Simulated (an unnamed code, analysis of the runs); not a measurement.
# A defect in a wire: Fe wire along [100], 3 atoms a period, O in place of one Fe, part 4 of 4

Aim: how much does this defect scatter, and at which energies?

unnamed code; DFT PBE, plane waves, PAW; relaxation of a wire's period (the session's first sound run).

So far. Step 3 (The wire at its relaxed period): At the computed energy nearest the Fermi level there are 3 spin-up and 3 spin-down channels. Step 4 (Relaxing the junction): The largest force component on a free atom ends at 0.029 eV/Å, under the limit of 0.07. O ends nearest to Fe at 2.01 Å, Fe at 2.01 Å, Fe at 2.01 Å, Fe at 2.01 Å and Fe at 2.31 Å; its sphere holds +0.17 μB. 3 atoms of the wire itself, hydrogen apart, moved by over 0.45 Å, up to 0.92 Å.

## Step 5: The open system

This step: DFT PBE, plane waves, PAW; transmission of a junction in a wire (unnamed code).

The cell is now read as a scatterer between two semi-infinite leads, named by two sites one period apart. The scattering states in its self-consistent potential are matched to the leads' states at each energy. One point across is taken, as for a wire in vacuum.

Input file input.yaml:

```yaml
crystal:
  lattice:
    - [9.63, 0.0, 0.0]
    - [0.0, 8.215, 0.0]
    - [0.0, 0.0, 23.0075098835]
  atoms:
    - { symbol: Fe, position: [0.5, 0.394074805, -1.0e-10], spin: 2.82 }
    - { symbol: Fe, position: [0.38199038, 0.596024071, 0.0555555559], spin: 2.81 }
    - { symbol: Fe, position: [0.61800962, 0.596024071, 0.0555555559], spin: 2.81 }
    - { symbol: Fe, position: [0.5, 0.394074805, 0.1111111109], spin: 2.82 }
    - { symbol: Fe, position: [0.38199038, 0.596024071, 0.1666666669], spin: 2.81 }
    - { symbol: Fe, position: [0.61800962, 0.596024071, 0.1666666669], spin: 2.81 }
    - { symbol: Fe, position: [0.5, 0.394074805, 0.2222222219], spin: 2.82 }
    - { symbol: Fe, position: [0.38199038, 0.596024071, 0.2777777779], spin: 2.81 }
    - { symbol: Fe, position: [0.61800962, 0.596024071, 0.2777777779], spin: 2.81 }
    - { symbol: Fe, position: [0.5, 0.3947668388, 0.3356761164], spin: 2.87 }
    - { symbol: Fe, position: [0.3798191256, 0.6050515811, 0.3853288411], spin: 2.76 }
    - { symbol: Fe, position: [0.6201808744, 0.6050515811, 0.3853288411], spin: 2.76 }
    - { symbol: O, position: [0.5, 0.4576003864, 0.4333833329], spin: 0.17 }
    - { symbol: Fe, position: [0.3816078947, 0.4851121136, 0.5048176433], spin: 2.69 }
    - { symbol: Fe, position: [0.6183921053, 0.4851121136, 0.5048176433], spin: 2.69 }
    - { symbol: Fe, position: [0.5, 0.3160738779, 0.5686475274], spin: 2.82 }
    - { symbol: Fe, position: [0.3790462726, 0.5761717953, 0.6055304564], spin: 2.88 }
    - { symbol: Fe, position: [0.6209537274, 0.5761717953, 0.6055304564], spin: 2.88 }
    - { symbol: Fe, position: [0.5, 0.394074805, 0.6666666669], spin: 2.82 }
    - { symbol: Fe, position: [0.38199038, 0.596024071, 0.7222222219], spin: 2.81 }
    - { symbol: Fe, position: [0.61800962, 0.596024071, 0.7222222219], spin: 2.81 }
    - { symbol: Fe, position: [0.5, 0.394074805, 0.7777777779], spin: 2.82 }
    - { symbol: Fe, position: [0.38199038, 0.596024071, 0.8333333329], spin: 2.81 }
    - { symbol: Fe, position: [0.61800962, 0.596024071, 0.8333333329], spin: 2.81 }
    - { symbol: Fe, position: [0.5, 0.394074805, 0.8888888889], spin: 2.82 }
    - { symbol: Fe, position: [0.38199038, 0.596024071, 0.9444444444], spin: 2.81 }
    - { symbol: Fe, position: [0.61800962, 0.596024071, 0.9444444444], spin: 2.81 }
magnetization:
  spin_polarized: true
kpoints:
  mp_grid: { grid: [1, 1, 4] }
scf:
  occupations: { method: fermi_dirac, width: 0.05 }
hamiltonian:
  xc: pbe
output:
  transmission:
    e_range: [-1.5, 1.5]
    de: 0.05
    kmesh: [1, 1]
    reduced_basis: true
    leads: [[24, 0]]
  dos: { projected: true, e_range: [-4, 3] }
  write_potential: true
  write_density: true
  volumetric_format: npy
  elf: true
basis:
  ecutwfc: "340 eV"
```

Started as:

```sh
$ dft run input.yaml --threads 8 --pin off --max-ram 16384MiB --backend cpu --events-out ev --progress --plain --runs-dir out
```

Numbers of over 12 decimals in the logs are rounded to 6 here.

What it wrote:

```text
[...]
Crystal: 27 atoms, lattice volume = 1820.134 Å³
Basis set: ecut = 340 eV, 25917 PW (Γ)
Bands: 298, of which v1, the nominal top of the filled ones, is band 211 counted from 1 (210 counted from 0)
Symmetry: 2 space group operations
[...]
k-points: 3 of 4 (time reversal used)
[...]
Starting moments: Σ|m| = 73.16 μB on 27 of 27 sites
[...]
SCF iter   1: F=—  HF=-116997.057436 eV  |F-HF|=—  |Δ(HF+E_count)|=         —  Δρ=2.97e-2 (↑2.97e-2 ↓2.74e-2)  dr2=8.43e1  dr2_m=8.92e0  M=78.759 μB ∫|m|=79.373 μB  β_m=0.30  ethr=3.10e-3  ⟨swp⟩=8.0  Hψ=8268  notcnv=0  defer=20
[...]
SCF iter  16: F=-117008.624235 eV  HF=-117008.624235 eV  |F-HF|=7.86e-10  |Δ(HF+E_count)|=   4.31e-9  Δρ=4.66e-7 (↑2.35e-7 ↓4.66e-7)  dr2=5.49e-9  dr2_m=7.67e-10  M=82.069 μB ∫|m|=84.376 μB  ethr=4.52e-12  ⟨swp⟩=13.7  Hψ=9039  notcnv=0
SCF 1 converged in 16 iterations: F = -117008.624235 eV  dr2 = 5.49e-9
[...]
transmission: 52 of 312 steps passed
transmission: 78 of 312 steps passed
[...]
transmission: 312 of 312 steps passed
WARN: The output density's exchange-correlation potential varies sharply where the density is thin. Do not read a vacuum level from v_tot or v_xc, or from such a field of the output density. On a cell that repeats whose density bears no net charge and no dipole along the vacuum's axis use v_es (v_loc + v_h of the components); under efield.dipole_correction with no amplitude use v_es + v_field, which holds any externa [...]
SCF converged after 16 iterations
Magnetization: 82.0686 μB (252.0343 up, 169.9657 down)
Absolute magnetization: 84.3888 μB (∫|ρ↑−ρ↓|, with the PAW one-centre terms)
[...]
Per-site moments (μB) at R_I (Å): [(2.828749, 0.982892), (2.818325, 0.937557), (2.818325, 0.937557), (2.813667, 0.982892), (2.816502, 0.937557), (2.816502, 0.937557), (2.816208, 0.982892), (2.802520, 0.937557), (2.802520, 0.937557), (2.876970, 0.951431), (2.775657, 0.827995), (2.775657, 0.827995), (0.177621, 0.827995), (2.684062, 0.830358), (2.684062, 0.830358), (2.814447, 0.957222), (2.891697, 0.960947), (2.891697, 0.960947), (2.652524, 0.967083), (2.834885, 0.937557), (2.834885, 0.937557), (2.797509, 0.982892), (2.811206, 0.937557), (2.811206, 0.937557), (2.810452, 0.982892), (2.813557, 0.937557), (2.813557, 0.937557)]
Free energy (F): -117008.624235 eV
[...]
Internal energy: -117008.402863 eV  (E = F + TS)
E sigma→0 (E₀):  -117008.513549 eV
Entropy (-TS):   -0.221372 eV (-8.199 meV/atom)
Fermi energy:    0.022788 eV
[...]
--- Band table (eV; the first three rows and the last of 6) ---
  k-point 0 ↑: bands = [... 207 lower, -1.8219, -1.7684, -1.7550, -1.7475, -1.7286, -1.6700, -1.6407, -1.6324, ... 83 higher]
  k-point 1 ↑: bands = [... 207 lower, -1.8027, -1.7754, -1.7531, -1.7364, -1.7204, -1.6915, -1.6404, -1.6333, ... 83 higher]
  k-point 2 ↑: bands = [... 207 lower, -1.7979, -1.7818, -1.7521, -1.7305, -1.6981, -1.6868, -1.6552, -1.6405, ... 83 higher]
  k-point 2 ↓: bands = [... 207 lower, 1.1170, 1.1334, 1.1388, 1.1501, 1.1573, 1.2053, 1.2112, 1.2153, ... 83 higher]
--- Transmission ---
  basis      : 565 plane waves across, 26 finite elements along
  points     : 1, standing for a mesh of 1 x 1
[...]
crystal 0  : Fe3, at the sites [24, 0], period 2.5564 Å, over 15.34 Å; its Hamiltonian steps by up to 29.4 meV: too much for a lead, lay more layers or, if its atoms are ordered, name the step of that order
[...]
channels       : 3.000000e0 up, 3.000000e0 down
[...]
junction   : crystal 0 to crystal 0, -0.64 to 19.81 Å
    transmission   : 1.122571e0 up, 9.235244e-1 down
    error estimate : 1.238015e-5 up, 3.087138e-5 down from the reduction of the transverse basis, at the most 1.193088e-3 at 1.450000 eV
[...]
```

Wall time 4.9 min (8 threads of Arm Neoverse V2, shared host); peak memory 7.7 GiB.

Numbers from this step:

```
energy at zero smearing                                       : -117008.5135 eV
total moment                                                  : 82.07 μB
absolute moment                                               : 84.39 μB
transmission at the energy nearest the Fermi level, spin up   : 1.123
transmission at the energy nearest the Fermi level, spin down : 0.9235
step of the lead's Hamiltonian                                : 29.4 meV
```

Transmission against energy, zero at the Fermi level:

| energy (eV) | spin up | spin down |
| --- | --- | --- |
| -1.50 | 0.585 | 0.0201 |
| -1.40 | 1.60 | 0.0144 |
| -1.35 | 1.63 | 0.00251 |
| -1.30 | 1.39 | 0.0125 |
| -1.20 | 0.602 | 0.0317 |
| -1.10 | 1.38 | 0.00497 |
| -1.00 | 1.92 | 0.00175 |
| -0.90 | 1.99 | 0.453 |
| -0.80 | 1.25 | 0.132 |
| -0.65 | 0.582 | 0.545 |
| -0.55 | 0.655 | 0.470 |
| -0.45 | 0.768 | 0.195 |
| -0.35 | 0.871 | 0.648 |
| -0.25 | 0.958 | 1.08 |
| -0.15 | 1.03 | 1.14 |
| -0.05 | 1.09 | 0.939 |
| 0.00 | 1.12 | 0.924 |
| 0.05 | 1.15 | 0.971 |
| 0.15 | 1.20 | 1.09 |
| 0.25 | 1.24 | 0.969 |
| 0.35 | 1.27 | 0.0562 |
| 0.45 | 1.31 | 0.0125 |
| 0.55 | 1.33 | 1.52 |
| 0.65 | 1.36 | 1.42 |
| 0.80 | 1.39 | 0.851 |
| 0.90 | 1.41 | 0.916 |
| 1.00 | 1.43 | 0.845 |
| 1.05 | 1.45 | 0.950 |
| 1.10 | 1.43 | 1.15 |
| 1.20 | 0.921 | 1.45 |
| 1.30 | 0.822 | 1.37 |
| 1.40 | 0.811 | 0.106 |
| 1.50 | 0.820 | 1.92 |

Open channels of the lead against energy, zero at the Fermi level:

| energy (eV) | spin up | spin down |
| --- | --- | --- |
| -1.50 | 2 | 2 |
| -1.40 | 6 | 1 |
| -1.35 | 6 | 1 |
| -1.25 | 5 | 2 |
| -1.20 | 4 | 1 |
| -1.10 | 5 | 1 |
| -1.00 | 6 | 2 |
| -0.95 | 2 | 2 |
| -0.85 | 5 | 2 |
| -0.75 | 4 | 2 |
| -0.70 | 3 | 2 |
| -0.60 | 3 | 3 |
| -0.55 | 3 | 3 |
| -0.45 | 3 | 3 |
| -0.35 | 3 | 3 |
| -0.30 | 3 | 5 |
| -0.20 | 3 | 5 |
| -0.10 | 3 | 3 |
| -0.05 | 3 | 3 |
| 0.00 | 3 | 3 |
| 0.05 | 3 | 5 |
| 0.10 | 3 | 5 |
| 0.20 | 3 | 4 |
| 0.30 | 3 | 3 |
| 0.35 | 3 | 2 |
| 0.45 | 3 | 1 |
| 0.55 | 3 | 3 |
| 0.60 | 3 | 3 |
| 0.70 | 3 | 3 |
| 0.75 | 3 | 4 |
| 0.85 | 3 | 2 |
| 0.95 | 3 | 2 |
| 1.00 | 4 | 2 |
| 1.10 | 4 | 3 |
| 1.20 | 3 | 6 |
| 1.25 | 3 | 5 |
| 1.35 | 3 | 3 |
| 1.40 | 3 | 3 |
| 1.50 | 3 | 4 |

Projected DOS an atom over height of the atomic layer and energy from the Fermi level.  broadened by a Gaussian of 0.15 eV, since few k-points sample the long cell.

Ten even steps from '0' (0.06 states/eV) to '9' (3.09 states/eV), each cell a mean:
```
655667506967666666
565648706754574656
353436606543443434
454434505444554454
445444604343544454
343332303222333334
333332303322324333
323343405444323332
535353315354445353
646464315556656465
667766716869766666
797979816869797979
786777507978687878
877886408887787877
777778508876776777
667667906565767666
656565706474656565
546454505363645464
535344504453535343
454534603545454645
353434403534342435
111123202211121111
```
Columns: height of the atomic layer (Å) from 1.28 to 23.0 (not evenly spaced); rows upwards: energy from the Fermi level (eV) from -3.98 to 1.47.

Site moment by element, in μB:

| element | atoms | mean | spread (r.m.s.) | least | largest |
| --- | --- | --- | --- | --- | --- |
| Fe | 26 | 2.80 | 0.05 | 2.65 | 2.89 |
| O | 1 | 0.18 | 0.00 | 0.18 | 0.18 |

The atoms farthest from the mean of their element:

| atom | x, y, z (Å) | site moment (μB) |
| --- | --- | --- |
| Fe19 | 4.82, 3.24, 15.34 | 2.65 |
| Fe14 | 3.67, 3.99, 11.61 | 2.68 |
| Fe15 | 5.96, 3.99, 11.61 | 2.68 |
| Fe17 | 3.65, 4.73, 13.93 | 2.89 |
| Fe18 | 5.98, 4.73, 13.93 | 2.89 |
| Fe10 | 4.82, 3.24, 7.72 | 2.88 |
| Fe21 | 5.95, 4.90, 16.62 | 2.83 |
| Fe20 | 3.68, 4.90, 16.62 | 2.83 |

Spin density in the cb plane at fractional x = 0.500, with atoms of Fe and O within 0.2 Å of it.

Ten even steps from '0' (0.0 e/Å³) to '9' (5.3 e/Å³), each cell a mean:
```
00000000000000000000000000000000000000000000
00000000000000000000000000000000000000000000
00000000000000000000000000000000000000000000
00000000000000000000000000000000000000000000
00000000000000000000000000000000000000000000
00000000000000000000000000000000000000000000
00000000000000000000000000000000000000000000
00000000000000000000000000000000000000000000
00000000000000000000000000000000000000000000
00000000000000000000000000000000000000000000
00000000000000000000000000000000000000000000
00111000002100000110000000000000000000110000
00484000038400002861000000000000000001761000
00484000038410002861000000000001320001761000
00121000012100000210000000000003951000220000
00000000000000000000000000000002641000000000
00000000000000000000000000000000110000000000
00000000000000000000000000000000000000000000
00000000000000000000000000000000000000000000
00000000000000000000000000000000000000000000
00000000000000000000000000000000000000000000
00000000000000000000000000000000000000000000
```
Columns run along c (16.0 Å, from fractional 0.06 to 0.76 of the cell), rows up along b (8.2 Å). Atoms in or near the plane, at fractional coordinates: Fe at (0.11, 0.39), Fe at (0.22, 0.39), Fe at (0.34, 0.39), O at (0.43, 0.46), Fe at (0.57, 0.32), Fe at (0.67, 0.39).

Valence density in the cb plane at fractional x = 0.500, with atoms of Fe and O within 0.2 Å of it. It is the smooth field of the valence electrons, not physical close to the nuclei.

Ten steps, logarithmic in the rise over the least value, from '0' (0 e/Å³) to '9' (26 e/Å³), each cell a mean:
```
00000000000000000000000000000000000000000000
00000000000000000000000000000000000000000000
00000000000000000000000000000000000000000000
00000000000000000000000000000000000000000000
00000000000000000000000000000000000000000000
00000000000000000000000000000000000000000000
11000111100011110001111000000000000000000111
11111111111111211111221000000000011111001121
21111122111112211111221110001100112211111222
21111122111112211111222222111111112211111222
12222211222221112222123554212211111112222111
12565211246531124653124665222211111124663212
14898411479842137996224664211222322136996212
14898411489851137996212332111125764236996212
12575211257631124663100110000147995224664111
01222100122210011221000000000137985211221000
00000000000000000000000000000014552100000000
00000000000000000000000000000001110000000000
00000000000000000000000000000000000000000000
00000000000000000000000000000000000000000000
00000000000000000000000000000000000000000000
00000000000000000000000000000000000000000000
```
Columns run along c (16.0 Å, from fractional 0.06 to 0.76 of the cell), rows up along b (8.2 Å). Atoms in or near the plane, at fractional coordinates: Fe at (0.11, 0.39), Fe at (0.22, 0.39), Fe at (0.34, 0.39), O at (0.43, 0.46), Fe at (0.57, 0.32), Fe at (0.67, 0.39).

ELF of down spins in the cb plane at fractional x = 0.500, with atoms of Fe and O within 0.2 Å of it. It is the smooth field of the valence electrons, not physical close to the nuclei.

Values, 12 rows by 16 columns, each cell a mean:
```
0.02 0.02 0.02 0.03 0.03 0.03 0.05 0.05 0.03 0.01 0.00 0.00 0.00 0.01 0.02 0.02
0.15 0.15 0.13 0.22 0.22 0.19 0.26 0.26 0.17 0.05 0.04 0.03 0.05 0.14 0.16 0.16
0.42 0.39 0.38 0.49 0.48 0.45 0.53 0.55 0.40 0.13 0.18 0.18 0.24 0.38 0.39 0.43
0.55 0.50 0.57 0.56 0.55 0.55 0.54 0.65 0.46 0.18 0.41 0.43 0.54 0.51 0.48 0.60
0.46 0.46 0.47 0.47 0.45 0.45 0.45 0.46 0.31 0.22 0.52 0.50 0.57 0.47 0.45 0.47
0.44 0.34 0.46 0.36 0.42 0.45 0.33 0.36 0.66 0.47 0.46 0.45 0.43 0.43 0.36 0.47
0.33 0.49 0.34 0.44 0.34 0.34 0.54 0.25 0.66 0.59 0.41 0.35 0.39 0.34 0.45 0.33
0.30 0.64 0.16 0.56 0.37 0.22 0.72 0.19 0.72 0.40 0.44 0.44 0.40 0.41 0.57 0.14
0.11 0.09 0.17 0.09 0.12 0.18 0.10 0.06 0.22 0.12 0.28 0.53 0.36 0.19 0.08 0.14
0.08 0.02 0.15 0.03 0.08 0.17 0.01 0.02 0.02 0.05 0.14 0.06 0.06 0.11 0.02 0.12
0.02 0.00 0.03 0.01 0.02 0.04 0.00 0.00 0.00 0.02 0.04 0.00 0.02 0.03 0.01 0.02
0.00 0.00 0.00 0.00 0.00 0.00 0.00 0.00 0.00 0.00 0.00 0.00 0.00 0.00 0.00 0.00
```
Columns run along c (16.0 Å, from fractional 0.06 to 0.76 of the cell), rows up along b (8.2 Å). Atoms in or near the plane, at fractional coordinates: Fe at (0.11, 0.39), Fe at (0.22, 0.39), Fe at (0.34, 0.39), O at (0.43, 0.46), Fe at (0.57, 0.32), Fe at (0.67, 0.39).

The transmission at the computed energy nearest the Fermi level is 1.12 and 0.924 for spin up and down, with 3 spin-up and 3 spin-down channels open in the lead. The lead's Hamiltonian steps by 29.4 meV, which the program calls too much for a lead.

## Step 6: Landauer integrals

This step: Landauer integrals over the computed T(E), interpolated linearly between its energies (analysis of the runs above).

Conductance and thermopower are moments of T(E) over the thermal window; sliding the window along E stands for a gate that leaves T(E) rigid.

This step gave:

```yaml
conductance_at_300_k_interpolated_from_t_e: 1.035 G₀
thermopower_at_300_k: -2.608 μV/K
lorenz_number_over_l0: 1.021
spin_polarisation_of_the_transmission: 9.728 %
```

T(E) held rigid; rough near sharp steps of T(E). Conductance at 300 K against shift of the leads' level:

shift of the leads' level (eV), conductance at 300 K (G₀) and a bar from the least value:
```
   -1.150       0.46 
   -1.100       0.64 ######
   -1.050       0.79 ###########
   -0.950       0.71 ########
   -0.900       0.86 ##############
   -0.850       0.84 #############
   -0.800       0.69 ########
   -0.700       0.47 
   -0.650       0.51 ##
   -0.600       0.56 ###
   -0.550       0.64 ######
   -0.450       0.62 #####
   -0.400       0.61 #####
   -0.350       0.75 ##########
   -0.300       0.91 ###############
   -0.200       1.06 ####################
   -0.150       1.06 ####################
   -0.100       1.04 ###################
   -0.050       1.03 ###################
    0.050       1.06 ####################
    0.100       1.10 ######################
    0.150       1.14 #######################
    0.200       1.16 ########################
    0.300       0.92 ################
    0.350       0.80 ###########
    0.400       0.78 ###########
    0.450       0.83 ############
    0.550       1.22 ##########################
    0.600       1.27 ###########################
    0.650       1.33 #############################
    0.700       1.35 ##############################
    0.800       1.11 ######################
    0.850       1.03 ###################
    0.900       1.06 ####################
    0.950       1.07 #####################
    1.050       1.20 #########################
    1.100       1.24 ##########################
    1.150       1.23 ##########################
```

T(E) held rigid; rough near sharp steps of T(E). Thermopower at 300 K against shift of the leads' level:

| shift of the leads' level (eV) | thermopower at 300 K (μV/K) |
| --- | --- |
| -1.150 | -32.7 |
| -1.100 | -38.3 |
| -1.050 | -13.1 |
| -0.950 | -10.7 |
| -0.900 | -14.0 |
| -0.850 | 17.4 |
| -0.800 | 29.8 |
| -0.700 | 5.51 |
| -0.650 | -14.2 |
| -0.600 | -14.7 |
| -0.550 | -18.4 |
| -0.450 | 14.5 |
| -0.400 | -18.1 |
| -0.350 | -30.7 |
| -0.300 | -20.3 |
| -0.200 | -3.74 |
| -0.150 | 1.43 |
| -0.100 | 2.55 |
| -0.050 | 0.0459 |
| 0.050 | -4.39 |
| 0.100 | -5.30 |
| 0.150 | -4.08 |
| 0.200 | 4.28 |
| 0.300 | 22.8 |
| 0.350 | 12.8 |
| 0.400 | -2.91 |
| 0.450 | -21.7 |
| 0.550 | -13.4 |
| 0.600 | -5.51 |
| 0.650 | -5.33 |
| 0.700 | 4.82 |
| 0.800 | 14.8 |
| 0.850 | 3.41 |
| 0.900 | -3.04 |
| 0.950 | -4.04 |
| 1.050 | -6.83 |
| 1.100 | -1.68 |
| 1.150 | 1.59 |

The two levels move by half the bias each and T(E) is held rigid. Table of current from the zero-bias T(E) by bias:

| bias (V) | current from the zero-bias T(E) (μA) |
| --- | --- |
| 0.000 | 0 |
| 0.100 | 8.04 |
| 0.200 | 16.2 |
| 0.300 | 24.6 |
| 0.400 | 33.2 |
| 0.500 | 41.6 |
| 0.600 | 49.2 |
| 0.700 | 55.8 |
| 0.800 | 61.4 |
| 0.900 | 66.8 |
| 1.000 | 72.9 |
| 1.100 | 80.0 |
| 1.200 | 87.1 |
| 1.300 | 94.2 |
| 1.400 | 101 |
| 1.500 | 108 |
| 1.600 | 115 |
| 1.700 | 122 |
| 1.800 | 130 |
| 1.900 | 137 |
| 2.000 | 144 |

By hand, Mott's formula: S = −(π²k²T/3e) d ln T/dE, and π²k²T/3e = 7.33 μV/K × eV at 300 K. The computed T is 2.03 at -0.050 eV and 2.12 at +0.050 eV (both spins added), so d ln T/dE ≈ 0.417 per eV and S ≈ -3.06 μV/K, against -2.61 from the integrals.

The thermopower is -2.61 μV/K. The Lorenz ratio is 1.02, where the Wiedemann-Franz law gives 1. Moving the level by up to 0.1 eV either way gives -5.3 to 2.6 μV/K.

## Step 7: Outcome

| Quantity | Value |
| --- | --- |
| conductance, O in place of one Fe | 1.04 G₀ |
| thermopower, O in place of one Fe | -2.61 μV/K |

Summed over the computed window, 28 % of the lead's open channels pass the defect; the conductance at 300 K is 1.04 G₀. The energy step of 0.05 eV was too wide for the program's own thermal average, so the values at 300 K come from a linear interpolation of T(E) and are rough where T(E) is steep. Transport is coherent and elastic here: the atoms are frozen, so scattering by vibrations plays no part. In the perfect wire the moments were started parallel, and no opposed start was run. With O in place of one Fe several atoms of the wire itself moved far in the relaxation, so the changed stretch between the held leads may scatter as well as the defect. No search over magnetic orders was made; another may lie lower. In 1 run the program finds the step of the lead's Hamiltonian too large, so longer leads may change the transmission. A cutoff under the files' recommended one was taken to save time; its effect on T(E) was not tested here.

[Logs are printed without paths, hosts, clocks, repeated set-up lines and the standing remarks that a program may print on its own settings, such as how far it seeks lower states.]

[Hosts, paths, dates, database ids (printed as entryN), source tags and the programs' standing remarks are cut or masked in the printed files.]
